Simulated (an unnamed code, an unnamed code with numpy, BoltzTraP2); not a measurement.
# ScAgTe2 (invented, alpha-NaFeO2 type): band edges, effective masses and transport, part 3 of 4

How do electrons and holes move in ScAgTe2 (invented, alpha-NaFeO2 type)? Find the band edges, their curvature and the transport coefficients against doping.

unnamed code; DFT PBEsol, scalar-relativistic, plane waves, PAW.

So far, gap on the ground-state mesh (eV): step 2 (a first look on a coarse mesh) 0.474; step 3 (relaxing cell and atoms) 0.114; step 4 (relaxing cell and atoms, k-mesh 12×12×12, smearing width 0.01 eV) 0.108. The relaxed cell has a = 4.149, c = 20.540 Å (conventional setting).

### 8. Locating the extrema

input.yaml reads:

```yaml
crystal:
  lattice:
    - [2.0747495008, 1.1978571828, 6.8468103765]
    - [-2.0747495008, 1.1978571828, 6.8468103765]
    - [0.0, -2.3957143656, 6.8468103765]
  atoms:
    - { symbol: Ag, position: [1.0, 0.0, 0.0] }
    - { symbol: Sc, position: [0.5, 0.5, 0.5] }
    - { symbol: Te, position: [0.248478799, 0.248478799, 0.248478799] }
    - { symbol: Te, position: [0.751521201, 0.751521201, 0.751521201] }
kpoints:
  mp_grid: { grid: [12, 12, 12] }
hamiltonian:
  xc: pbesol
scf:
  occupations: { method: gaussian, width: 0.01 }
  n_extra_bands: 10
output:
  eigenvalues: true
  eigenstates:
    kpoints:
      - [-0.00424242, 0.091004124, -0.08881376]
      - [0.001184611, 0.085577092, -0.08881376]
      - [-0.001109122, 0.094137422, -0.095080356]
      - [0.013667143, 0.108913686, -0.070904197]
      - [0.001810647, 0.089382209, -0.093244913]
      - [-0.002620506, 0.084951056, -0.084382607]
      - [0.012259044, 0.099830606, -0.076149787]
      - [-0.013068902, 0.074502659, -0.101477733]
      - [0.010637129, 0.105883673, -0.080580939]
      - [-0.014690817, 0.080555727, -0.105908886]
      - [-0.009669452, 0.096431155, -0.08881376]
      - [-0.007375718, 0.087870825, -0.082547164]
      - [-0.022151983, 0.073094561, -0.106723323]
      - [-0.010295487, 0.092626038, -0.084382607]
      - [-0.005864335, 0.097057191, -0.093244913]
      - [-0.020743884, 0.082177641, -0.101477733]
      - [0.004584062, 0.107505588, -0.076149787]
      - [-0.01912197, 0.076124574, -0.09704658]
      - [0.006205977, 0.10145252, -0.071718634]
checkpoint:
  read: start.run
  write: ck
  compress: false
  write_wavefunctions: false
  write_every: 100000
```

On the command line:

```sh
> dft run input.yaml --threads 2 --pin off --max-ram 5120MiB --backend cpu --events-out ev --progress --plain --runs-dir out
```

Numbers of over 12 decimals in the logs are rounded to 6 here.

The program printed:

```text
[...]
Crystal: 4 atoms, lattice volume = 102.096 Å³
Basis set: ecut = 420 eV, 1949 PW (Γ), FFT grids on a1−a3, a2−a3, a3
Bands: 41, of which v1, the nominal top of the filled ones, is band 31 counted from 1 (30 counted from 0)
Symmetry: 12 space group operations
[...]
k-points: 189 of 1728
[...]
--- Band table (eV; the first three rows and the last of 189) ---
  k-point 0: bands = [... 27 lower, 9.5042, 10.5202, 10.6246, 10.6246, 12.0230, 12.0230, 12.0667, 13.6159, ... 6 higher]
  k-point 1: bands = [... 27 lower, 9.4844, 10.1688, 10.5017, 10.7065, 12.0380, 12.1032, 12.1686, 13.5783, ... 6 higher]
  k-point 2: bands = [... 27 lower, 9.3548, 9.3948, 10.2962, 10.7341, 11.9354, 12.2052, 12.4510, 13.2090, ... 6 higher]
  k-point 188: bands = [... 27 lower, 9.0612, 9.0612, 11.2596, 11.2596, 11.9793, 11.9793, 12.2200, 13.7994, ... 6 higher]
[key lines of the parts left out:]
SCF converged after 6 iterations
Free energy (F): -23439.442681 eV
Fermi energy:    11.313582 eV
```

Run time: 16 s. Hardware: 2 threads of Arm Neoverse V2, shared host; peak memory 0.77 GiB.

### 9. Effective masses

The curvature is taken from levels at small steps around each extremum, in 13 directions and at two step lengths.

input.yaml, the sections that differ from step 8:

```yaml
output:
  eigenvalues: true
  eigenstates:
    kpoints:
      - [0.0, -0.5, -0.5]
      - [0.002641653, -0.502641653, -0.5]
      - [0.001525159, -0.498474841, -0.503050318]
      - [0.00871763, -0.49128237, -0.49128237]
      - [0.002946381, -0.50078948, -0.502156901]
      - [0.00078948, -0.502946381, -0.497843099]
      - [0.008032226, -0.495703636, -0.493835705]
      - [-0.004296364, -0.508032226, -0.506164295]
      [... 204 more points cut here ...]
# crystal, kpoints, hamiltonian, scf, checkpoint: as in step 8
```

The program printed:

```text
[...]
Crystal: 4 atoms, lattice volume = 102.096 Å³
Basis set: ecut = 420 eV, 1949 PW (Γ), FFT grids on a1−a3, a2−a3, a3
Bands: 41, of which v1, the nominal top of the filled ones, is band 31 counted from 1 (30 counted from 0)
Symmetry: 12 space group operations
[...]
k-points: 189 of 1728
[...]
SCF iter   6: F=-23439.442681 eV  HF=-23439.442681 eV  |F-HF|=0.00e0  |Δ(HF+E_count)|=  3.64e-12  Δρ=8.52e-9  dr2=6.36e-14  ethr=1.00e-12  ⟨swp⟩=1.0  Hψ=16254  notcnv=0
SCF 1 converged in 6 iterations: F = -23439.442681 eV  dr2 = 6.36e-14
[...]
SCF converged after 6 iterations
Free energy (F): -23439.442681 eV
[...]
Internal energy: -23439.442681 eV  (E = F + TS)
E sigma→0 (E₀):  -23439.442681 eV
Fermi energy:    11.313582 eV
[...]
--- Band table (eV; the first three rows and the last of 189) ---
  k-point 0: bands = [... 27 lower, 9.5042, 10.5202, 10.6246, 10.6246, 12.0230, 12.0230, 12.0667, 13.6159, ... 6 higher]
  k-point 1: bands = [... 27 lower, 9.4844, 10.1688, 10.5017, 10.7065, 12.0380, 12.1032, 12.1686, 13.5783, ... 6 higher]
  k-point 2: bands = [... 27 lower, 9.3548, 9.3948, 10.2962, 10.7341, 11.9354, 12.2052, 12.4510, 13.2090, ... 6 higher]
  k-point 188: bands = [... 27 lower, 9.0612, 9.0612, 11.2596, 11.2596, 11.9793, 11.9793, 12.2200, 13.7994, ... 6 higher]
```

Run time: 26 s. Hardware: 2 threads; peak memory 0.77 GiB.

Numbers from this step:

| Quantity | Value |
| --- | --- |
| gap | 0.1082 eV |
| least direct gap at the extrema | 0.7197 eV |

Principal masses from central differences at 0.008 and 0.03 1/Å; none where several bands meet, where no mass tensor could be fitted or where the gap at the point is too small for a parabola. Band extrema:

| band | point | k1 | k2 | k3 | valleys in the zone | degeneracy | E - E_VBM (eV) | direct gap there (eV) | m1 (m_e) | m2 (m_e) | m3 (m_e) | DOS mass of one valley (m_e) | conductivity mass (m_e) | non-parabolicity (1/eV) |
| --- | --- | --- | --- | --- | --- | --- | --- | --- | --- | --- | --- | --- | --- | --- |
| conduction | F | 0 | -0.5 | -0.5 | 3 | 1 | 0.1082 | 1.294 | 0.306 | 1.12 | 1.3 | 0.765 | 0.609 | - |
| conduction | T | -0.5 | -0.5 | -0.5 | 1 | 2 | 0.7197 | 0.7197 | - | - | - | - | - | - |
| valence | T | -0.5 | -0.5 | -0.5 | 1 | 2 | 0 | 0.7197 | - | - | - | - | - | - |
| valence | Γ-S_0 0.26 | 0 | 0.0894 | -0.0894 | 6 | 1 | -0.3435 | 1.108 | 0.187 | 0.381 | 0.937 | 0.405 | 0.332 | - |

Cartesian directions of the cell. Directional masses, by row:

| band | point | branch from the edge | offset from the edge (eV) | m along 100 (m_e) | m along 010 (m_e) | m along 001 (m_e) | m along 110 (m_e) | m along 101 (m_e) | m along 011 (m_e) | m along 111 (m_e) |
| --- | --- | --- | --- | --- | --- | --- | --- | --- | --- | --- |
| conduction | F | 1 | 0 | 0.674 | 0.917 | 0.425 | 0.616 | 1.14 | 0.893 | 1.29 |
| conduction | T | 1 | 0 | 0.314 | 0.317 | 5.52 | 0.316 | 0.68 | 0.788 | 0.448 |
| conduction | T | 2 | 0 | 0.25 | 0.248 | 5.52 | 0.249 | 0.437 | 0.41 | 0.373 |
| valence | T | 1 | 0 | 0.194 | 0.194 | 0.558 | 0.194 | 0.36 | 0.192 | 0.37 |
| valence | T | 2 | 0 | 0.0817 | 0.0817 | 0.558 | 0.0817 | 0.129 | 0.189 | 0.0991 |
| valence | Γ-S_0 0.26 | 1 | 0 | 0.542 | 0.423 | 0.207 | 0.604 | 0.468 | 0.344 | 0.695 |

Band alignment, in eV, zero at the valence-band maximum:

|  | energy (eV) |
| --- | --- |
| conduction F | 0.11 |
| conduction T | 0.72 |
| conduction T | 0.72 |
| valence T | 0.00 |
| valence T | 0.00 |
| valence Γ-S_0 0.26 | -0.34 |

The refined gap is 0.108 eV, within a few meV of the value on the ground-state mesh. Spin–orbit coupling is left out, and with these heavy atoms it can move the edges and change the masses.

### 10. Transport from the interpolated bands

Boltzmann transport with one relaxation time: doping only moves the chemical potential, and τ drops out of the Seebeck and Hall coefficients.

This step: DFT PBEsol, scalar-relativistic, plane waves, PAW (unnamed code with numpy post-processing).

This step gave:

```
hole density-of-states mass at 300 K     : 0.381 m_e, all valleys
electron density-of-states mass at 300 K : 1.78 m_e, all valleys; rough where light
gap used                                 : 0.1082 eV
```

Rigid bands, constant relaxation time; rows that the mesh does not resolve are left out; y agrees with x. Transport, by row, the first 40 of 48 rows:

| T (K) | doping (cm^-3, + holes) | mu - E_VBM (eV) | S x (uV/K) | S z (uV/K) | sigma/tau x (1/(Ω m s)) | sigma/tau z (1/(Ω m s)) | kappa_e/tau x (W/(m K s)) | kappa_e/tau z (W/(m K s)) | S² sigma/tau x (W/(m K² s)) | S² sigma/tau z (W/(m K² s)) | R_H, B along z (cm³/C) | Lorenz number (1e-8 V²/K²) | conductivity mass (m_e) | minority/majority carriers | mean S with tau ~ 1/DOS (uV/K) |
| --- | --- | --- | --- | --- | --- | --- | --- | --- | --- | --- | --- | --- | --- | --- | --- |
| 300 | -1.00e21 | 0.2659 | -84.5 | -52.1 | 2.72e19 | 2.93e19 | 1.99e14 | 1.87e14 | 1.95e11 | 7.97e10 | -0.00517 | 2.33 | 1.01 | 2.00e-7 | -22.6 |
| 300 | -3.00e20 | 0.1843 | -130.2 | -106.8 | 8.76e18 | 1.23e19 | 6.20e13 | 7.23e13 | 1.48e11 | 1.40e11 | -0.0189 | 2.2 | 0.851 | 1.60e-5 | -59.2 |
| 300 | -1.00e20 | 0.1347 | -194.1 | -176.9 | 3.08e18 | 4.70e18 | 2.18e13 | 2.61e13 | 1.16e11 | 1.47e11 | -0.0567 | 2.14 | 0.779 | 3.20e-4 | -113.3 |
| 300 | -3.00e19 | 0.0948 | -263.4 | -266.3 | 9.76e17 | 1.50e18 | 1.16e13 | 9.23e12 | 6.77e10 | 1.07e11 | -0.145 | 3.14 | 0.738 | 0.0049 | -103.8 |
| 300 | -1.00e19 | 0.0648 | -206.9 | -326.9 | 4.17e17 | 5.50e17 | 1.62e13 | 6.78e12 | 1.79e10 | 5.88e10 | 0.272 | 9.42 | - | 0.045 | 115.4 |
| 300 | -3.00e18 | 0.0401 | 51.3 | -275.8 | 3.45e17 | 2.65e17 | 1.85e13 | 9.53e12 | 9.07e8 | 2.02e10 | 2.05 | 16.2 | - | 0.28 | 235.1 |
| 300 | -1.00e18 | 0.0291 | 154.4 | -182.4 | 4.03e17 | 2.18e17 | 1.63e13 | 1.09e13 | 9.61e9 | 7.26e9 | 2.35 | 14.1 | - | 0.64 | 235.7 |
| 300 | -1.00e17 | 0.0235 | 188 | -121.3 | 4.54e17 | 2.09e17 | 1.49e13 | 1.12e13 | 1.60e10 | 3.07e9 | 2.27 | 12.2 | - | 0.95 | 229.4 |
| 300 | 1.00e17 | 0.0223 | 193.9 | -106.8 | 4.68e17 | 2.08e17 | 1.46e13 | 1.12e13 | 1.76e10 | 2.37e9 | 2.24 | 11.8 | - | 0.95 | 227.5 |
| 300 | 1.00e18 | 0.0165 | 213.8 | -41.4 | 5.41e17 | 2.08e17 | 1.33e13 | 1.10e13 | 2.47e10 | 3.57e8 | 2.05 | 9.71 | - | 0.63 | 217.8 |
| 300 | 3.00e18 | 0.0041 | 226.7 | 74.7 | 7.63e17 | 2.36e17 | 1.15e13 | 9.62e12 | 3.92e10 | 1.32e9 | 1.54 | 6.16 | - | 0.26 | 192.8 |
| 300 | 1.00e19 | -0.028 | 189 | 161.3 | 1.84e18 | 4.69e17 | 1.40e13 | 6.21e12 | 6.56e10 | 1.22e10 | 0.642 | 2.76 | 0.21 | 0.03 | 129.6 |
| 300 | 3.00e19 | -0.0771 | 127.6 | 122.4 | 5.14e18 | 1.25e18 | 3.46e13 | 9.01e12 | 8.38e10 | 1.88e10 | 0.206 | 2.26 | 0.22 | 0.0015 | 71.5 |
| 300 | 1.00e20 | -0.1629 | 71.3 | 72.5 | 1.60e19 | 3.79e18 | 1.08e14 | 2.68e13 | 8.14e10 | 1.99e10 | 0.056 | 2.25 | 0.236 | 1.70e-5 | 38.1 |
| 300 | 3.00e20 | -0.2969 | 39 | 67.5 | 4.08e19 | 1.08e19 | 2.99e14 | 1.02e14 | 6.20e10 | 4.93e10 | 0.0186 | 2.53 | 0.275 | 3.10e-8 | -1.9 |
| 300 | 1.00e21 | -0.4605 | 29.3 | 46.5 | 9.00e19 | 5.75e19 | 6.44e14 | 3.58e14 | 7.73e10 | 1.24e11 | 0.00602 | 2.31 | 0.356 | 1.70e-11 | 8.1 |
| 600 | -1.00e21 | 0.2418 | -148.3 | -100.9 | 2.67e19 | 2.48e19 | 3.43e14 | 2.60e14 | 5.86e11 | 2.52e11 | -0.00467 | 2.02 | 1.08 | 1.90e-4 | -52 |
| 600 | -3.00e20 | 0.1459 | -209.7 | -176.6 | 8.56e18 | 9.64e18 | 1.67e14 | 1.05e14 | 3.77e11 | 3.01e11 | -0.0137 | 2.74 | 0.951 | 0.0039 | -33.5 |
| 600 | -1.00e20 | 0.079 | -179.5 | -233.5 | 3.63e18 | 3.79e18 | 1.98e14 | 7.56e13 | 1.17e11 | 2.07e11 | 0.0194 | 7.1 | - | 0.039 | 107.8 |
| 600 | -3.00e19 | 0.026 | 20.5 | -194.2 | 2.88e18 | 1.88e18 | 2.25e14 | 1.02e14 | 1.21e9 | 7.10e10 | 0.189 | 12 | - | 0.26 | 169.4 |
| 600 | -1.00e19 | 0.0015 | 107.9 | -114.6 | 3.30e18 | 1.57e18 | 2.00e14 | 1.14e14 | 3.83e10 | 2.06e10 | 0.225 | 10.5 | - | 0.61 | 163.1 |
| 600 | -3.00e18 | -0.0084 | 131.4 | -74.4 | 3.59e18 | 1.52e18 | 1.87e14 | 1.16e14 | 6.20e10 | 8.39e9 | 0.222 | 9.4 | - | 0.86 | 157.5 |
| 600 | -1.00e18 | -0.0113 | 137 | -62.2 | 3.70e18 | 1.51e18 | 1.84e14 | 1.16e14 | 6.94e10 | 5.84e9 | 0.219 | 9.05 | - | 0.95 | 155.6 |
| 600 | -1.00e17 | -0.0126 | 139.4 | -56.6 | 3.75e18 | 1.51e18 | 1.82e14 | 1.16e14 | 7.28e10 | 4.83e9 | 0.218 | 8.89 | - | 0.99 | 154.8 |
| 600 | 1.00e17 | -0.0129 | 139.9 | -55.4 | 3.76e18 | 1.51e18 | 1.82e14 | 1.16e14 | 7.35e10 | 4.62e9 | 0.218 | 8.86 | - | 0.99 | 154.6 |
| 600 | 1.00e18 | -0.0143 | 142.1 | -49.8 | 3.81e18 | 1.50e18 | 1.80e14 | 1.16e14 | 7.69e10 | 3.73e9 | 0.216 | 8.7 | - | 0.95 | 153.7 |
| 600 | 3.00e18 | -0.0173 | 146.7 | -37.4 | 3.93e18 | 1.50e18 | 1.76e14 | 1.16e14 | 8.46e10 | 2.10e9 | 0.213 | 8.34 | - | 0.86 | 151.6 |
| 600 | 1.00e19 | -0.028 | 158.9 | 5.4 | 4.41e18 | 1.53e18 | 1.65e14 | 1.13e14 | 1.11e11 | 44100000 | 0.197 | 7.13 | - | 0.6 | 143.9 |
| 600 | 3.00e19 | -0.0589 | 167.4 | 96.6 | 6.31e18 | 1.81e18 | 1.47e14 | 9.88e13 | 1.77e11 | 1.69e10 | 0.144 | 4.54 | - | 0.21 | 121.1 |
| 600 | 1.00e20 | -0.1436 | 128.6 | 148.1 | 1.53e19 | 3.98e18 | 2.13e14 | 9.43e13 | 2.53e11 | 8.73e10 | 0.0562 | 2.52 | 0.249 | 0.016 | 69.9 |
| 600 | 3.00e20 | -0.2736 | 83 | 141 | 3.80e19 | 1.24e19 | 5.36e14 | 2.26e14 | 2.62e11 | 2.47e11 | 0.0193 | 2.45 | 0.287 | 4.30e-4 | 13.9 |
| 600 | 1.00e21 | -0.4488 | 55.6 | 82.6 | 8.70e19 | 5.23e19 | 1.19e15 | 6.11e14 | 2.69e11 | 3.57e11 | 0.00618 | 2.2 | 0.374 | 4.40e-6 | 1.4 |
| 900 | -1.00e21 | 0.205 | -176.4 | -135.5 | 2.55e19 | 2.06e19 | 5.44e14 | 3.13e14 | 7.92e11 | 3.78e11 | -0.00361 | 2.18 | 1.19 | 0.0031 | -13.4 |
| 900 | -3.00e20 | 0.0901 | -160.4 | -186.7 | 9.98e18 | 8.18e18 | 6.84e14 | 2.75e14 | 2.57e11 | 2.85e11 | 0.00696 | 6.49 | - | 0.041 | 110.4 |
| 900 | -1.00e20 | 0.0152 | 0.4 | -129.6 | 7.83e18 | 4.64e18 | 8.00e14 | 3.90e14 | 1010000 | 7.80e10 | 0.0557 | 10.9 | - | 0.24 | 144.9 |
| 900 | -3.00e19 | -0.0267 | 90.9 | -32.5 | 8.86e18 | 4.04e18 | 7.18e14 | 4.37e14 | 7.31e10 | 4.28e9 | 0.0707 | 9.57 | - | 0.62 | 134.8 |
| 900 | -1.00e19 | -0.0407 | 111.3 | 4.6 | 9.53e18 | 4.03e18 | 6.81e14 | 4.40e14 | 1.18e11 | 86100000 | 0.0703 | 8.67 | - | 0.85 | 129.1 |
| 900 | -3.00e18 | -0.0458 | 117.5 | 17.9 | 9.81e18 | 4.04e18 | 6.67e14 | 4.39e14 | 1.35e11 | 1.30e9 | 0.0696 | 8.33 | - | 0.95 | 126.9 |
| 900 | -1.00e18 | -0.0473 | 119.1 | 21.7 | 9.90e18 | 4.05e18 | 6.63e14 | 4.38e14 | 1.40e11 | 1.92e9 | 0.0694 | 8.23 | - | 0.98 | 126.2 |
| 900 | -1.00e17 | -0.048 | 119.9 | 23.5 | 9.94e18 | 4.05e18 | 6.62e14 | 4.38e14 | 1.43e11 | 2.23e9 | 0.0693 | 8.18 | - | 1 | 125.9 |

Mean of the diagonal. The Seebeck coefficient by p-type doping:

| p-type doping (cm^-3) | 300 K (μV/K) | 600 K (μV/K) | 900 K (μV/K) |
| --- | --- | --- | --- |
| 1.0e17 | 93.7 | 74.8 | 88 |
| 1.0e18 | 129 | 78.1 | 89 |
| 3.0e18 | 176 | 85.4 | 91.3 |
| 1.0e19 | 180 | 108 | 99 |
| 3.0e19 | 126 | 144 | 118 |
| 1.0e20 | 71.7 | 135 | 152 |
| 3.0e20 | 48.5 | 102 | 140 |
| 1.0e21 | 35 | 64.6 | 90.7 |

The density of states has structure finer than the step of the table below, so its rows give means over 0.1 eV, whole bins alone (the curve runs from -1.5 to 1.6 eV). Peaks (eV: height): -1.28: 4.46, 0.76: 5.29, 1.04: 6.07, 1.48: 12.8, 1.52: 11.9.

Table of density of states by energy, zero at the valence-band maximum; means over each step:

| energy (eV) | density of states (states/eV/cell) |
| --- | --- |
| -1.4 | 3.67 |
| -1.3 | 4.32 |
| -1.2 | 4.02 |
| -1.1 | 3.51 |
| -1.0 | 2.94 |
| -0.9 | 1.93 |
| -0.8 | 1.47 |
| -0.7 | 1.15 |
| -0.6 | 0.905 |
| -0.5 | 0.752 |
| -0.4 | 0.521 |
| -0.3 | 0.198 |
| -0.2 | 0.131 |
| -0.1 | 0.0707 |
| 0.0 | 0.0118 |
| 0.1 | 0.0921 |
| 0.2 | 0.660 |
| 0.3 | 1.56 |
| 0.4 | 2.52 |
| 0.5 | 3.11 |
| 0.6 | 3.86 |
| 0.7 | 4.62 |
| 0.8 | 3.87 |
| 0.9 | 2.51 |
| 1.0 | 4.98 |
| 1.1 | 5.78 |
| 1.2 | 4.28 |
| 1.3 | 3.26 |
| 1.4 | 5.04 |
| 1.5 | 10.9 |

The hot, lightly doped rows show conduction by both carriers. Its onset is set by the gap, which a semilocal level does not get right.

Settings: bands on 18×18×18 points, 3243 star functions (5 a point), sums on 120×120×120; no shift of the gap.

The thermal density-of-states mass of electrons, 1.8 mₑ, agrees with 1.6 mₑ from the curvature and the valley count.

(Part 3 of 4 ends here.)

[Launcher and loader lines and one remark on files are left out of these logs.]

[Logs are printed without paths, hosts, clocks, repeated set-up lines and the standing remarks that a program may print on its own settings, such as how far it seeks lower states.]

[Hosts, paths, dates, database ids (printed as entryN), source tags and the programs' standing remarks are cut or masked in the printed files.]
